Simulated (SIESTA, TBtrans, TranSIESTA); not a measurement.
# Transport through Ti chain with one Al atom in line (relaxed at zero bias, lead layers held)

A study of how the conductance of Ti chain with one Al atom in line (relaxed at zero bias, lead layers held) changes with the level of theory. The current runs along the third cell vector; the first and last atoms are layers of the leads.

Calculated with SIESTA 5.4.2, TranSIESTA 5.4.2 and TBtrans 5.4.2; PBE, numerical atomic orbitals (DZP), PseudoDojo norm-conserving files converted to PSML; other levels are named step by step, in the first sound run; inputs show where later runs differ.

### 1. Starting point

The cell holds 13 atoms: 12 Ti and 1 Al. Cell: a = 9.000 Å, b = 9.000 Å, c = 29.987 Å, α = 90.0°, β = 90.0°, γ = 90.0°. Regions: left electrode layer, 4 atoms (4 Ti); scattering region, 5 atoms (4 Ti and 1 Al); right electrode layer, 4 atoms (4 Ti). Vacuum lies along a and b. The structure's axis is c.

### 2. Relaxation with the leads held

Contact distances set the coupling to the leads, so they are relaxed before any transport step; the lead layers are held so that they stay copies of the electrode cell.

Input file RELAX.fdf:

```
SystemLabel RELAX
NumberOfAtoms 13
NumberOfSpecies 2
%block ChemicalSpeciesLabel
  1 22 Ti
  2 13 Al
%endblock ChemicalSpeciesLabel
LatticeConstant 1.0 Ang
%block LatticeVectors
  9.000000 0.000000 0.000000
  0.000000 9.000000 0.000000
  0.000000 0.000000 29.987400
%endblock LatticeVectors
AtomicCoordinatesFormat Ang
%block AtomicCoordinatesAndAtomicSpecies
  4.500000 4.500000 1.150000 1
  4.500000 4.500000 3.450000 1
  4.500000 4.500000 5.750000 1
  4.500000 4.500000 8.050000 1
  4.500000 4.500000 10.350000 1
  4.500000 4.500000 12.650000 1
  4.500000 4.500000 14.993700 2
  4.500000 4.500000 17.337400 1
  4.500000 4.500000 19.637400 1
  4.500000 4.500000 21.937400 1
  4.500000 4.500000 24.237400 1
  4.500000 4.500000 26.537400 1
  4.500000 4.500000 28.837400 1
%endblock AtomicCoordinatesAndAtomicSpecies
XC.Functional GGA
XC.Authors PBE
PAO.BasisSize DZP
PAO.EnergyShift 0.01 Ry
PAO.SplitNorm 0.15
Mesh.Cutoff 300 Ry
ElectronicTemperature 800 K
Spin non-polarized
MaxSCFIterations 100
SCF.MustConverge false
SCF.DM.Tolerance 0.0002
SCF.H.Tolerance 0.002 eV
SCF.Mixer.Method Pulay
SCF.Mixer.Weight 0.1
SCF.Mixer.History 10
WriteMullikenPop 1
%block kgrid.MonkhorstPack
  1 0 0 0.0
  0 1 0 0.0
  0 0 4 0.0
%endblock kgrid.MonkhorstPack
MD.TypeOfRun Broyden
MD.Steps 40
MD.MaxForceTol 0.05 eV/Ang
MD.MaxDispl 0.15 Ang
Geometry.Must.Converge false
WriteForces true
WriteMDXmol true
%block Geometry.Constraints
  atom [1 -- 4]
  atom [10 -- 13]
%endblock Geometry.Constraints
```

Started as:

```bash
OMP_NUM_THREADS=1 mpirun -n 2 siesta RELAX.fdf > relax.out
```

The log of the run:

```text
[set-up: chosen lines alone; mixer, timer, moment and ruler lines and repeats of a warning are left out throughout]
                           *  WELCOME TO SIESTA  *
reinit: Reading from file RELAX.fdf
reinit: System Label: RELAX
Semicore shell(s) with  8 electrons included in the valence for Ti
%block PAO.Basis                 # Define Basis set
# WARNING: This information might be incomplete!
Ti                    5                    # Species label, number of l-shells
 n=3   0   1                         # n, l, Nzeta
   2.839
   1.000
 n=4   0   2                         # n, l, Nzeta
   7.610      5.692
   1.000      1.000
 n=3   1   1                         # n, l, Nzeta
   3.183
   1.000
 n=4   1   1                         # n, l, Nzeta
   7.610
   1.000
 n=3   2   2                         # n, l, Nzeta
   5.233      3.462
   1.000      1.000
Al                    2                    # Species label, number of l-shells
 n=3   0   2                         # n, l, Nzeta
   6.130      4.449
   1.000      1.000
 n=3   1   2 P   1                   # n, l, Nzeta, Polarization, NzetaPol
   7.969      5.883
   1.000      1.000
%endblock PAO.Basis
siesta: System type = chain
initatomlists: Number of atoms, orbitals, and projectors:     13   241   234
redata: Spin configuration                          = none
redata: Mesh Cutoff                                 =   300.0000 Ry
redata: Max. number of SCF Iter                     =      100
Total number of electrons:   147.000000
siesta: k-grid: Number of k-points = 3
  [ 1 -- 4 ]
  [ 10 -- 13 ]
                        Begin Broyden opt. move =      0
Attempting to read DM from file... Failed...
InitMesh: MESH = 96 x 96 x 320 = 2949120
InitMesh: Mesh cutoff (required, used) =   300.000   314.456 Ry
[...]
iscf     Eharris(eV)        E_KS(eV)     FreeEng(eV)     dDmax    Ef(eV) dHmax(eV)
   scf:    1   -19326.527801   -19377.541932   -19377.860046  1.331662 -3.509293  9.705665
   scf:    2   -19333.834858   -19367.665561   -19368.002653  0.215455 -3.385626 13.724266
   scf:    3   -19381.820669   -19381.706446   -19382.033594  0.133279 -3.377864  2.580367
   scf:    4   -19382.511624   -19382.190930   -19382.527752  0.047151 -3.266346  1.961928
   scf:    5   -19382.898755   -19382.643005   -19383.005257  0.060167 -3.117787  1.428897
   scf:    6   -19383.503083   -19383.147557   -19383.612896  0.064591 -2.963423  0.679362
   scf:    7   -19383.442860   -19383.333091   -19383.913275  0.049746 -2.922471  0.806271
   scf:    8   -19383.244840   -19383.381652   -19384.103094  0.072092 -2.902943  0.860040
   scf:    9   -19383.075446   -19383.332272   -19384.066373  0.025122 -2.894109  0.920909
   scf:   10   -19383.409915   -19383.376260   -19384.110931  0.004840 -2.891396  0.635015
   scf:   11   -19382.852347   -19383.272421   -19383.991851  0.033139 -2.866101  1.322100
   scf:   12   -19383.446300   -19383.410945   -19384.139302  0.018637 -2.880047  0.239047
[... 233 or more further cycles, with the geometry moves between them ...]
   scf:    3   -19443.302655   -19384.221829   -19385.042575  1.925179 -2.788963  1.858986
   scf:    4   -19384.432835   -19384.421044   -19385.235843  0.030969 -2.791334  1.129171
   scf:    5   -19384.500356   -19384.486309   -19385.300293  0.011336 -2.791812  0.752069
   scf:    6   -19384.532421   -19384.516474   -19385.329867  0.006686 -2.792245  0.232547
   scf:    7   -19384.523385   -19384.521120   -19385.334194  0.002139 -2.792293  0.085590
   scf:    8   -19384.521711   -19384.521572   -19385.334595  0.001301 -2.792241  0.034519
   scf:    9   -19384.519248   -19384.520972   -19385.333979  0.002045 -2.792114  0.106998
   scf:   10   -19384.518588   -19384.520813   -19385.334360  0.002049 -2.791848  0.074218
   scf:   11   -19384.521139   -19384.521099   -19385.334714  0.001018 -2.791637  0.014015
   scf:   12   -19384.521113   -19384.521106   -19385.334716  0.000054 -2.791641  0.012549
   scf:   13   -19384.521208   -19384.521164   -19385.334727  0.000193 -2.791675  0.002630
   scf:   14   -19384.521217   -19384.521191   -19385.334727  0.000057 -2.791719  0.000873
SCF Convergence by DM+H criterion
max |DM_out - DM_in|         :     0.0000572535
max |H_out - H_in|      (eV) :     0.0008733053
SCF cycle converged after 14 iterations
[...]
siesta: E_KS(eV) =           -19384.5212
[...]
Max    0.004958    constrained
[...]
outcoor: Relaxed atomic coordinates (Ang):
[...]
siesta: Final energy (eV):
siesta:  Band Struct. =   -4213.947931
siesta:       Kinetic =    7941.988968
siesta:       Hartree =   15263.895805
siesta:         Edftu =       0.000000
siesta:       Eso     =       0.000000
siesta:    Ext. field =       0.000000
siesta:         Exch. =   -2691.014974
siesta:         Corr. =    -188.764046
siesta:     Bulk bias =       0.000000
siesta:   Exch.-corr. =   -2879.779020
siesta:  Ion-electron =  -39473.272610
siesta:       Ion-ion =    -237.354335
siesta:       Ekinion =       0.000000
siesta: D3 dispersion =       0.000000
siesta:         Total =  -19384.521191
siesta:         Fermi =      -2.791719
siesta: Atomic forces (eV/Ang):
siesta:      1    0.000000   -0.000000    0.723686
siesta:      2    0.000000    0.000000   -0.898616
siesta:      3   -0.000000   -0.000000    1.634232
siesta:      4    0.000000    0.000000   -2.201061
siesta:      5   -0.000000    0.000000   -0.004939
siesta:      6    0.000000    0.000000   -0.003736
siesta:      7    0.000000   -0.000000   -0.000011
siesta:      8    0.000000    0.000000    0.003646
siesta:      9    0.000000   -0.000000    0.004958
siesta:     10   -0.000000    0.000000    2.200930
siesta:     11   -0.000000   -0.000000   -1.634120
siesta:     12   -0.000000    0.000000    0.898646
siesta:     13    0.000000   -0.000000   -0.723603
siesta: ----------------------------------------
siesta:    Tot    0.000000   -0.000000    0.000011
[...]
WARNING: BASIS_ENTHALPY and BASIS_HARRIS_ENTHALPY files are deprecated. They will be removed in future releases.
[...]
Mulliken Atomic Populations:
Atom #   charge [q] valence [e]  Species
     1    -0.004719   12.004719  Ti
     2     0.017680   11.982320  Ti
     3    -0.053827   12.053827  Ti
     4     0.082839   11.917161  Ti
     5    -0.058551   12.058551  Ti
     6     0.002543   11.997457  Ti
     7     0.028119    2.971881  Al
     8     0.002526   11.997474  Ti
     9    -0.058557   12.058557  Ti
    10     0.082825   11.917175  Ti
    11    -0.053829   12.053829  Ti
    12     0.017661   11.982339  Ti
    13    -0.004710   12.004710  Ti
--------------------
 Total    -0.000000
[...]
Job completed
Job completed
```

The job ended after 6.8 min (2 MPI ranks of Arm Neoverse V2, shared host; peak memory 0.86 GiB).

Relaxation path:

```tsv
step	energy less that of the first step (eV)
1	0.0000
2	-0.3890
3	-1.0298
4	-1.0523
5	-1.0787
6	-1.0836
7	-1.0969
8	-1.0863
9	-1.0993
10	-1.0973
11	-1.1006
```

The atoms that moved most (Å):

```tsv
atom	dx	dy	dz	length
Ti8	0.000	0.000	0.202	0.202
Ti6	0.000	0.000	-0.202	0.202
Ti5	0.000	0.000	0.169	0.169
Ti9	0.000	0.000	-0.169	0.169
```

Final coordinates:

```cif
data_structure
_symmetry_space_group_name_H-M 'P 1'
_symmetry_Int_Tables_number 1
_cell_length_a 9.0000
_cell_length_b 9.0000
_cell_length_c 29.9874
_cell_angle_alpha 90.000
_cell_angle_beta 90.000
_cell_angle_gamma 90.000
_cell_volume 2428.98
loop_
_atom_site_label
_atom_site_type_symbol
_atom_site_fract_x
_atom_site_fract_y
_atom_site_fract_z
_atom_site_occupancy
Ti1 Ti 0.50000 0.50000 0.03835 1
Ti2 Ti 0.50000 0.50000 0.11505 1
Ti3 Ti 0.50000 0.50000 0.19175 1
Ti4 Ti 0.50000 0.50000 0.26845 1
Ti5 Ti 0.50000 0.50000 0.35078 1
Ti6 Ti 0.50000 0.50000 0.41511 1
Al7 Al 0.50000 0.50000 0.50000 1
Ti8 Ti 0.50000 0.50000 0.58489 1
Ti9 Ti 0.50000 0.50000 0.64922 1
Ti10 Ti 0.50000 0.50000 0.73155 1
Ti11 Ti 0.50000 0.50000 0.80825 1
Ti12 Ti 0.50000 0.50000 0.88495 1
Ti13 Ti 0.50000 0.50000 0.96165 1
```

This step gave:

* free energy: -19385.3347 eV
* Fermi energy: -2.792 eV
* orbitals: 241
* largest force component on a free atom: 0.004958 eV/Å
* geometry steps: 12

The path lists 11 of the run's 12 geometries; the energy of the last one is missing from the table. From the first geometry to the last the energy changes by -1.10 eV.

### 3. One principal layer of the lead

This step: PBE, numerical atomic orbitals (DZP), PseudoDojo norm-conserving files converted to PSML; periodic bulk run (SIESTA 5.4.2).

System of this step: principal layer of the lead. The cell holds 4 atoms: 4 Ti. Its edges and angles: a = 9.000 Å, b = 9.000 Å, c = 9.200 Å, α = 90.0°, β = 90.0°, γ = 90.0°. Vacuum lies along a and b. The structure's axis is c.

The half-infinite leads enter through self-energies, which come from the Hamiltonian of one bulk principal layer. This run also gives the lead's Fermi level, to which the junction is matched.

Input file ELEC.fdf:

```
SystemLabel ELEC
NumberOfAtoms 4
NumberOfSpecies 2
%block ChemicalSpeciesLabel
  1 22 Ti
  2 13 Al
%endblock ChemicalSpeciesLabel
LatticeConstant 1.0 Ang
%block LatticeVectors
  9.000000 0.000000 0.000000
  0.000000 9.000000 0.000000
  0.000000 0.000000 9.200000
%endblock LatticeVectors
AtomicCoordinatesFormat Ang
%block AtomicCoordinatesAndAtomicSpecies
  4.500000 4.500000 1.150000 1
  4.500000 4.500000 3.450000 1
  4.500000 4.500000 5.750000 1
  4.500000 4.500000 8.050000 1
%endblock AtomicCoordinatesAndAtomicSpecies
XC.Functional GGA
XC.Authors PBE
PAO.BasisSize DZP
PAO.EnergyShift 0.01 Ry
PAO.SplitNorm 0.15
Mesh.Cutoff 300 Ry
ElectronicTemperature 300 K
Spin non-polarized
MaxSCFIterations 200
SCF.MustConverge true
SCF.DM.Tolerance 0.0001
SCF.H.Tolerance 0.001 eV
SCF.Mixer.Method Pulay
SCF.Mixer.Weight 0.1
SCF.Mixer.History 10
WriteMullikenPop 1
%block kgrid.MonkhorstPack
  1 0 0 0.0
  0 1 0 0.0
  0 0 34 0.0
%endblock kgrid.MonkhorstPack
Diag.ParallelOverK true
TS.HS.Save true
TS.DE.Save true
```

Started as:

```bash
OMP_NUM_THREADS=1 mpirun -n 2 siesta ELEC.fdf > dzp.lead.out
```

The log of the run:

```text
[set-up: chosen lines alone; mixer, timer, moment and ruler lines and repeats of a warning are left out throughout]
                           *  WELCOME TO SIESTA  *
reinit: Reading from file ELEC.fdf
reinit: System Label: ELEC
Semicore shell(s) with  8 electrons included in the valence for Ti
%block PAO.Basis                 # Define Basis set
# WARNING: This information might be incomplete!
Ti                    5                    # Species label, number of l-shells
 n=3   0   1                         # n, l, Nzeta
   2.839
   1.000
 n=4   0   2                         # n, l, Nzeta
   7.610      5.692
   1.000      1.000
 n=3   1   1                         # n, l, Nzeta
   3.183
   1.000
 n=4   1   1                         # n, l, Nzeta
   7.610
   1.000
 n=3   2   2                         # n, l, Nzeta
   5.233      3.462
   1.000      1.000
Al                    2                    # Species label, number of l-shells
 n=3   0   2                         # n, l, Nzeta
   6.130      4.449
   1.000      1.000
 n=3   1   2 P   1                   # n, l, Nzeta, Polarization, NzetaPol
   7.969      5.883
   1.000      1.000
%endblock PAO.Basis
siesta: System type = chain
initatomlists: Number of atoms, orbitals, and projectors:      4    76    72
redata: Spin configuration                          = none
redata: Mesh Cutoff                                 =   300.0000 Ry
redata: Max. number of SCF Iter                     =      200
Total number of electrons:    48.000000
siesta: k-grid: Number of k-points = 18
Attempting to read DM from file... Failed...
InitMesh: MESH = 96 x 96 x 96 = 884736
InitMesh: Mesh cutoff (required, used) =   300.000   300.932 Ry
[...]
iscf     Eharris(eV)        E_KS(eV)     FreeEng(eV)     dDmax    Ef(eV) dHmax(eV)
   scf:    1    -6425.653140    -6440.290923    -6440.302493  1.161680 -3.451031  2.511032
   scf:    2    -6440.684657    -6440.493353    -6440.505338  0.040019 -3.298065  1.911893
   scf:    3    -6441.146827    -6440.873123    -6440.886086  0.137083 -2.854363  0.797116
   scf:    4    -6440.266405    -6440.804265    -6440.863366  0.224264 -3.123039  1.726554
   scf:    5    -6441.158157    -6441.008397    -6441.064088  0.058829 -2.932907  0.736909
   scf:    6    -6441.029931    -6441.019739    -6441.074203  0.014789 -2.931887  0.708021
   scf:    7    -6441.068576    -6441.063749    -6441.110776  0.063985 -2.748325  0.138492
   scf:    8    -6441.059667    -6441.061930    -6441.107488  0.008161 -2.735387  0.210745
   scf:    9    -6441.062251    -6441.063657    -6441.113002  0.022007 -2.776798  0.017991
   scf:   10    -6441.063314    -6441.063493    -6441.113012  0.001086 -2.780135  0.006070
   scf:   11    -6441.063547    -6441.063520    -6441.113017  0.000235 -2.780754  0.002913
   scf:   12    -6441.063788    -6441.063656    -6441.113022  0.000880 -2.780863  0.002915
mix: Pulay -- inversion failed, > SVD [rank/size] 4 / 9
   scf:   13    -6441.063616    -6441.063636    -6441.113022  0.000142 -2.780421  0.000491
   scf:   14    -6441.063646    -6441.063641    -6441.113022  0.000087 -2.780138  0.001001
   scf:   15    -6441.063649    -6441.063645    -6441.113023  0.000059 -2.780331  0.000060
SCF Convergence by DM+H criterion
max |DM_out - DM_in|         :     0.0000588124
max |H_out - H_in|      (eV) :     0.0000602304
SCF cycle converged after 15 iterations
[...]
siesta: E_KS(eV) =            -6441.0636
[...]
Max    0.000000    constrained
[...]
siesta: Final energy (eV):
siesta:  Band Struct. =   -1401.282565
siesta:       Kinetic =    2628.965755
siesta:       Hartree =    5011.103258
siesta:         Edftu =       0.000000
siesta:       Eso     =       0.000000
siesta:    Ext. field =       0.000000
siesta:         Exch. =    -887.110128
siesta:         Corr. =     -61.743332
siesta:     Bulk bias =       0.000000
siesta:   Exch.-corr. =    -948.853460
siesta:  Ion-electron =  -12993.714228
siesta:       Ion-ion =    -138.564969
siesta:       Ekinion =       0.000000
siesta: D3 dispersion =       0.000000
siesta:         Total =   -6441.063645
siesta:         Fermi =      -2.780331
[...]
WARNING: BASIS_ENTHALPY and BASIS_HARRIS_ENTHALPY files are deprecated. They will be removed in future releases.
[...]
Mulliken Atomic Populations:
Atom #   charge [q] valence [e]  Species
     1     0.000000   12.000000  Ti
     2    -0.000000   12.000000  Ti
     3     0.000000   12.000000  Ti
     4    -0.000000   12.000000  Ti
--------------------
 Total    -0.000000
[...]
Job completed
Job completed
```

The job ended after 8.5 s (2 MPI ranks; peak memory 0.47 GiB).

This step gave:

```yaml
free_energy: -6441.1130 eV
fermi_energy: -2.780 eV
orbitals: 76
largest_coupling_past_the_next_principal_layer: 0 eV
```

SIESTA lists orbital radii in bohr. The longest on the lead's atoms, 7.61 bohr, is 4.03 Å, so two such orbitals overlap up to 8.05 Å; the nearest atoms of layers two apart are 11.50 Å apart. The projectors of the pseudopotentials let the Hamiltonian reach a little farther than the overlap.

The open system couples each principal layer to its neighbours alone. The stored Hamiltonian has no element past the next layer.

(Continued in part 2 of 4.)

[Logs are printed without paths, hosts, clocks, repeated set-up lines and the standing remarks that a program may print on its own settings, such as how far it seeks lower states.]

[Hosts, paths, dates, database ids (printed as entryN), source tags and the programs' standing remarks are cut or masked in the printed files.]

[The hand estimate by Mott's formula is printed only where it lies within 25 % of the full integral.]
